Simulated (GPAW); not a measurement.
# TiO2 (2H monolayer): sheet polarisability

Wanted: the sheet polarisability of TiO2 (2H monolayer), with cost.

Program: GPAW 26.7.0. Level of theory: PBE and many-body steps on it, plane waves. Results are calculated unless marked as measured.

This is a report of a sequence of runs, with most program output left out.

### 1. The structure

The cell holds 3 atoms: 1 Ti and 2 O. Its edges and angles: a = 2.879 Å, b = 2.879 Å, c = 13.800 Å, α = 90.0°, β = 90.0°, γ = 120.0°. Vacuum lies along c.

Coordinates:

```
Ti O
1.0
     2.87931    0.00000    0.00000
    -1.43965    2.49355    0.00000
     0.00000    0.00000   13.80000
Ti O
1 2
Direct
  0.33333 0.66667 0.50000
  0.66667 0.33333 0.58182
  0.66667 0.33333 0.41818
```

The structure was relaxed with PBE. The runs that relaxed it are not among those shown.

### 2. Empty states on the mesh, 27×27×1 mesh, 131 bands

This step: GPAW 26.7.0; DFT, PBE, plane waves, PAW.

The sums over transitions need many empty states on a uniform mesh; this step solves for them.

Contents of run.py:

```python
import json
import numpy as np
from gpaw.mpi import world
from gpaw import GPAW

calc = GPAW('gs.gpw').fixed_density(kpts={'size': (27, 27, 1), 'gamma': True},
    nbands=152,
    convergence={'bands': 131},
    txt='nscf.txt')
calc.write('full.gpw', mode='all')
res = {}
kpts = calc.get_ibz_k_points()
res['kpts'] = kpts
res['eigenvalues'] = [calc.get_eigenvalues(kpt=k) for k in range(len(kpts))]
res['n_electrons'] = calc.get_number_of_electrons()

if world.rank == 0:
    with open('result.json', 'w') as f:
        json.dump(res, f, default=lambda x: x.tolist())
```

Run with:

```bash
$ mpirun -n 4 gpaw python run.py
```

It took 4 min on 4 MPI ranks of Arm Neoverse V2, shared host; peak memory 1.5 GiB.

Numbers from this step:

- gap: 1.228 eV
- k of the valence top: 0.2963, -0.1481, 0
- k of the conduction bottom: 0.4815, -0.2222, 0
- least direct gap: 1.377 eV
- k points computed: 75
- lowest point of the top converged band, above the valence top: 65.8540 eV

On this mesh the gap is 1.228 eV.

### 3. RPA response

The response function is computed on a frequency grid, with local fields up to the given cutoff.

This step: linear response, RPA, on PBE, plane waves, PAW.

Contents of run.py:

```python
import json
import numpy as np
from gpaw.mpi import world
from gpaw.response.df import DielectricFunction

df = DielectricFunction('full.gpw',
    ecut=50,
    nbands=131,
    eta=0.2,
    frequencies={'type': 'nonlinear', 'domega0': 0.05, 'omega2': 10.0},
    intraband=False,
    truncation='2D',
    txt='df.txt')
res = {'optical': {}, 'eels': []}
for d in 'x':
    y0, y = df.get_polarizability(direction=d, xc='RPA', filename=None)
    res['optical'][d] = [y0.real, y0.imag, y.real, y.imag]
res['w'] = df.get_frequencies()
for q_c in [[0.037037037, 0, 0], [0.2222222222, 0, 0], [0.4814814815, 0, 0], [0.7777777778, 0, 0], [1.2222222222, 0, 0]]:
    res['eels'].append(df.get_eels_spectrum(q_c=q_c, xc='RPA', filename=None))

if world.rank == 0:
    with open('result.json', 'w') as f:
        json.dump(res, f, default=lambda x: x.tolist())
```

Run with:

```bash
$ mpirun -n 4 gpaw python run.py
```

Run time: 4.6 min. Hardware: 4 MPI ranks; peak memory 1.7 GiB; 18 min of CPU time.

Numbers from this step:

```
static polarisability of the sheet (Å) : 1.986
the same without local fields          : 2.126
```

The static value is 1.99.

The Im polarisability of the sheet has structure finer than the step of the table below, so its rows give means over 2 eV, whole bins alone (the curve runs from 0 to 39.8 eV). Peaks (eV: height): xx, no local fields 4.4: 3.73, 6.0: 4.26, 37.2: 0.951; xx, local fields 4.4: 3.42, 6.2: 4.06.

RPA, broadening 0.2 eV. Im polarisability of the sheet against photon energy; means over each step:

```csv
photon energy (eV),"xx, no local fields (Å)","xx, local fields (Å)"
2,0.165,0.147
4,2.26,2.08
6,3.35,3.18
8,1.46,1.43
10,0.475,0.466
12,0.409,0.395
14,0.354,0.334
16,0.314,0.270
18,0.526,0.441
20,0.531,0.466
22,0.373,0.320
24,0.302,0.267
26,0.237,0.236
28,0.174,0.179
30,0.144,0.136
32,0.138,0.128
34,0.296,0.149
36,0.343,0.131
38,0.583,0.177
```

### 4. RPA response, local-field cutoff (27×27×1 mesh, 131 bands, screening to 100 eV, broadening 0.2 eV)

run.py, as its differences from that of step 3:

```diff
@@ -6,3 +6,3 @@
 df = DielectricFunction('full.gpw',
-    ecut=50,
+    ecut=100,
     nbands=131,
@@ -18,3 +18,3 @@
 res['w'] = df.get_frequencies()
-for q_c in [[0.037037037, 0, 0], [0.2222222222, 0, 0], [0.4814814815, 0, 0], [0.7777777778, 0, 0], [1.2222222222, 0, 0]]:
+for q_c in [[0.4814814815, 0, 0]]:
     res['eels'].append(df.get_eels_spectrum(q_c=q_c, xc='RPA', filename=None))
```

Run with:

```bash
$ mpirun -n 4 gpaw python run.py
```

Wall time 98 s (4 MPI ranks); peak memory 5.1 GiB.

This step gave:

```yaml
static_polarisability_of_the_sheet_a: 1.944
the_same_without_local_fields: 2.126
```

The static value is 1.94.

The Im polarisability of the sheet has structure finer than the step of the table below, so its rows give means over 1 eV, whole bins alone (the curve runs from 0 to 39.8 eV). Peaks (eV: height): xx, no local fields 4.4: 3.73, 6.0: 4.26, 37.2: 0.951; xx, local fields 3.4: 1.68, 4.4: 3.27, 6.2: 3.74.

RPA, broadening 0.2 eV. Im polarisability of the sheet against photon energy; means over each step:

```csv
photon energy (eV),"xx, no local fields (Å)","xx, local fields (Å)"
1,0.0350,0.0312
2,0.113,0.100
3,0.917,0.805
4,2.29,2.03
5,2.66,2.39
6,3.75,3.26
7,3.02,2.96
8,1.33,1.39
9,0.617,0.687
10,0.501,0.496
11,0.426,0.422
12,0.407,0.404
13,0.415,0.413
14,0.363,0.369
15,0.270,0.252
16,0.314,0.274
17,0.359,0.307
18,0.563,0.451
19,0.581,0.499
20,0.526,0.452
21,0.492,0.423
22,0.346,0.283
23,0.332,0.264
24,0.295,0.245
25,0.264,0.247
26,0.224,0.206
27,0.234,0.229
28,0.169,0.171
29,0.150,0.141
30,0.144,0.132
31,0.140,0.128
32,0.136,0.122
33,0.146,0.121
34,0.307,0.129
35,0.334,0.144
36,0.248,0.105
37,0.766,0.109
38,0.561,0.127
39,0.259,0.157
```

### 5. RPA response, fewer bands (27×27×1 mesh, 17 bands, screening to 50 eV, broadening 0.2 eV)

run.py, as its differences from that of step 4:

```diff
@@ -6,4 +6,4 @@
 df = DielectricFunction('full.gpw',
-    ecut=100,
-    nbands=131,
+    ecut=50,
+    nbands=17,
     eta=0.2,
@@ -18,3 +18,3 @@
 res['w'] = df.get_frequencies()
-for q_c in [[0.4814814815, 0, 0]]:
+for q_c in []:
     res['eels'].append(df.get_eels_spectrum(q_c=q_c, xc='RPA', filename=None))
```

Run with:

```bash
$ mpirun -n 4 gpaw python run.py
```

The job ended after 5.2 s (4 MPI ranks; peak memory 1.4 GiB; 21 s of CPU time).

This step gave:

```
static polarisability of the sheet (Å) : 1.750
the same without local fields          : 1.817
```

### 6. RPA response, scissors (27×27×1 mesh, 131 bands, screening to 50 eV, broadening 0.2 eV)

run.py, as its differences from that of step 5:

```diff
@@ -7,3 +7,3 @@
     ecut=50,
-    nbands=17,
+    nbands=131,
     eta=0.2,
@@ -12,2 +12,3 @@
     truncation='2D',
+    eshift=1.0,
     txt='df.txt')
```

Run with:

```bash
$ mpirun -n 4 gpaw python run.py
```

The job ended after 25 s (4 MPI ranks; peak memory 1.7 GiB).

Numbers from this step:

| Property | Result |
| --- | --- |
| static polarisability of the sheet (Å) | 1.704 |
| the same without local fields | 1.818 |

The static value is 1.70.

The Im polarisability of the sheet has structure finer than the step of the table below, so its rows give means over 1 eV, whole bins alone (the curve runs from 0 to 39.8 eV). Peaks (eV: height): xx, no local fields 5.4: 3.73, 7.0: 4.25, 38.2: 0.954; xx, local fields 5.4: 3.43, 7.2: 4.07.

RPA, broadening 0.2 eV. Im polarisability of the sheet against photon energy; means over each step:

```csv
photon energy (eV),"xx, no local fields (Å)","xx, local fields (Å)"
1,0.0182,0.0168
2,0.0460,0.0424
3,0.121,0.110
4,0.922,0.821
5,2.29,2.12
6,2.67,2.47
7,3.75,3.52
8,3.02,2.98
9,1.33,1.31
10,0.619,0.616
11,0.502,0.493
12,0.428,0.418
13,0.407,0.395
14,0.416,0.399
15,0.364,0.345
16,0.270,0.241
17,0.314,0.270
18,0.359,0.305
19,0.563,0.463
20,0.581,0.505
21,0.526,0.465
22,0.493,0.436
23,0.347,0.293
24,0.333,0.285
25,0.295,0.259
26,0.264,0.261
27,0.224,0.220
28,0.233,0.236
29,0.169,0.175
30,0.150,0.146
31,0.144,0.137
32,0.139,0.134
33,0.136,0.127
34,0.146,0.128
35,0.307,0.143
36,0.334,0.168
37,0.249,0.119
38,0.764,0.138
39,0.561,0.176
```

### 7. RPA response, q off the mesh (27×27×1 mesh, 131 bands, screening to 30 eV, broadening 0.2 eV)

run.py, as its differences from that of step 6:

```diff
@@ -6,3 +6,3 @@
 df = DielectricFunction('full.gpw',
-    ecut=50,
+    ecut=30,
     nbands=131,
@@ -12,3 +12,2 @@
     truncation='2D',
-    eshift=1.0,
     txt='df.txt')
@@ -19,3 +18,3 @@
 res['w'] = df.get_frequencies()
-for q_c in []:
+for q_c in [[0.137, 0, 0]]:
     res['eels'].append(df.get_eels_spectrum(q_c=q_c, xc='RPA', filename=None))
```

Run with:

```bash
$ mpirun -n 4 gpaw python run.py
```

Wall time 34 s (4 MPI ranks); peak memory 1.4 GiB.

The run stopped with an error after 34 s.

The program's words: ValueError: Requested k-point is not on the grid. Please check that your q-points of interest are commensurate with the k-point grid.

The fault put into this input: q off the mesh.

### 8. The runs together

Times are wall times on 4 MPI ranks of Arm Neoverse V2, shared host, good to a factor of about two.

The polarisability of a sheet is α = (ε − 1) L / 4π, with L the height of the cell, and does not depend on L.

```csv
run,static polarisability (Å),without local fields,time
RPA response,1.99,2.13,4.6 min
"RPA response, local-field cutoff (27×27×1 mesh, 131 bands, screening to 100 eV, broadening 0.2 eV)",1.94,2.13,98 s
"RPA response, fewer bands (27×27×1 mesh, 17 bands, screening to 50 eV, broadening 0.2 eV)",1.75,1.82,5.2 s
"RPA response, scissors (27×27×1 mesh, 131 bands, screening to 50 eV, broadening 0.2 eV)",1.70,1.82,25 s
```

### 9. What came out

* RPA response: static polarisability (Å) 1.99
* RPA response, local-field cutoff (27×27×1 mesh, 131 bands, screening to 100 eV, broadening 0.2 eV): static polarisability (Å) 1.94
* RPA response, fewer bands (27×27×1 mesh, 17 bands, screening to 50 eV, broadening 0.2 eV): static polarisability (Å) 1.75
* RPA response, scissors (27×27×1 mesh, 131 bands, screening to 50 eV, broadening 0.2 eV): static polarisability (Å) 1.70

**Reading.** In the optical limit the electronic static polarisability (Å) is 1.99, against 2.13 without local fields. RPA response, local-field cutoff (27×27×1 mesh, 131 bands, screening to 100 eV, broadening 0.2 eV): static polarisability (Å) = 1.94. RPA response, fewer bands (27×27×1 mesh, 17 bands, screening to 50 eV, broadening 0.2 eV): static polarisability (Å) = 1.75. RPA response, scissors (27×27×1 mesh, 131 bands, screening to 50 eV, broadening 0.2 eV): static polarisability (Å) = 1.70. ε(0) converges slowly with a Γ-centred mesh, and this one is not shown settled. Unless a shift is named, the levels are those of the density functional, and only a kernel with a long-range part can bind an exciton.

[Paths, hosts, dates, memory and timing lines, banners, echoed tables and standing remarks are left out of the program output.]

[Logs are printed without paths, hosts, clocks, repeated set-up lines and the standing remarks that a program may print on its own settings, such as how far it seeks lower states.]

[Runs of the session that timed out or met a known fault of the program may be left out.]

[Hosts, paths, dates, database ids (printed as entryN), source tags and the programs' standing remarks are cut or masked in the printed files.]
